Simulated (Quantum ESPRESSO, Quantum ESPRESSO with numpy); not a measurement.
## Sr2TeSe (invented, alpha-NaFeO2 type): polar coupling, polarons and model mobilities

The structure is trigonal, space group R-3m (No. 166). The conventional cell has a = 4.594 Å, b = 4.594 Å, c = 22.598 Å, α = 90.00°, β = 90.00°, γ = 120.00°. Nearest to Se lie 6 Sr at 3.19 Å. Nearest to Te lie 6 Sr at 3.32 Å. Sr has 3 Se at 3.19 Å and 3 Te at 3.32 Å nearest. Farther neighbours and most contacts between anions are not listed.

```
Se Te Sr
1.0
     2.29712    1.32625    7.53274
    -2.29712    1.32625    7.53274
     0.00000   -2.65249    7.53274
Se Te Sr
1 1 2
Direct
  0.00000 0.00000 0.00000
  0.50000 0.50000 0.50000
  0.25500 0.25500 0.25500
  0.74500 0.74500 0.74500
```

```yaml
method: DFT PBE, scalar-relativistic, plane waves, GBRV ultrasoft pseudopotentials
program: Quantum ESPRESSO 7.5 and Quantum ESPRESSO with numpy post-processing
settings_of_one_run: cutoff 40 Ry, 6×6×6 k-mesh, fixed occupations, acoustic sum rule “simple”, q direction (0, 0, 1)
notes: The structure was built from a prototype and need not be the compound’s stable phase. Two models stand side by side: the polaron model dresses the carrier and counts polar modes alone, while the relaxation-time model keeps the bare mass and adds acoustic and impurity scattering, so their mobilities need not agree. Hellwarth’s formula also reads low where kT is well under the phonon energy, by about 3kT/2ħω. These are closed-form models on parabolic, isotropic bands, good for trends. They leave out intervalley, optical deformation and piezoelectric scattering, so where polar coupling is weak the mobilities can be several times too high, for holes up to ten times. Semilocal functionals usually give gaps that are too small, and light masses that are too light along with them. Spin–orbit coupling is left out, which can shift and split bands of the heavier elements. The structure was built on a prototype and is not known to exist; its stability against other structures was not tested.
electron_polaron: α = 1.61, binding 35.6 meV, Hellwarth mobility (polar modes) 49.5 cm²/Vs at 300 K
hole_polaron: α = 1.96, binding 43.5 meV, Hellwarth mobility (polar modes) 20.1 cm²/Vs at 300 K
electron_mobility_model_300_k_1e17_cm_minus3: 63.4 cm²/Vs
hole_mobility_model_300_k_1e17_cm_minus3: 27.8 cm²/Vs
electron_hydrogenic_level: 33.4 meV, effective-mass donor or acceptor, conductivity mass and static constant
electron_bohr_radius: 17.5 Å
froehlich_estimate_of_the_gap_shift: -76.8 meV, zero-point, weak-coupling estimate
```

Both carriers couple with intermediate strength, and form large polarons of raised mass. The continuum model cannot tell whether a carrier traps itself on a few atoms, as holes do in many halides and oxides.

Wall times in the study that this comes from, which may hold more runs than are used here (PBE, Sr2TeSe, 4 atoms, cutoff 40 Ry), on shared hosts:

| program | run | k-mesh | dense mesh | hardware | runs | wall time |
| --- | --- | --- | --- | --- | --- | --- |
| Quantum ESPRESSO's pw.x | SCF | 6×6×6 | – | 4 MPI ranks of Arm Neoverse V1 | 2 | 35 to 44 s each |
| Quantum ESPRESSO's pw.x | cell relaxation | 6×6×6 | – | 4 MPI ranks of Arm Neoverse V1 | 1 | 6.8 min |
| Quantum ESPRESSO's pw.x | states at fixed density | 12×12×12 | 12×12×12 | 4 MPI ranks of Arm Neoverse V1 | 1 | 3.6 min |
| Quantum ESPRESSO's pw.x | bands at fixed density | – | – | 4 MPI ranks of Arm Neoverse V1 | 8 | 8.1 s to 2.4 min each |
| Quantum ESPRESSO's pw.x | relaxation of atoms | 6×6×6 | – | 4 MPI ranks of Arm Neoverse V1 | 6 | 93 s to 4 min each |
| Quantum ESPRESSO's ph.x | phonons by linear response | 6×6×6 | – | 4 MPI ranks of Arm Neoverse V1 | 1 | 23 min |
| Quantum ESPRESSO's dynmat.x | zone-centre modes, IR and Raman | 6×6×6 | – | 1 thread of Arm Neoverse V1 | 3 | 0.46 s each |

Each time is that of one step. Some steps read the files of earlier runs, which need not all be listed here.

[Launcher and loader lines and one remark on files are left out of these logs.]

[Logs are printed without paths, hosts, clocks, repeated set-up lines and the standing remarks that a program may print on its own settings, such as how far it seeks lower states.]

[Hosts, paths, dates, database ids (printed as entryN), source tags and the programs' standing remarks are cut or masked in the printed files.]
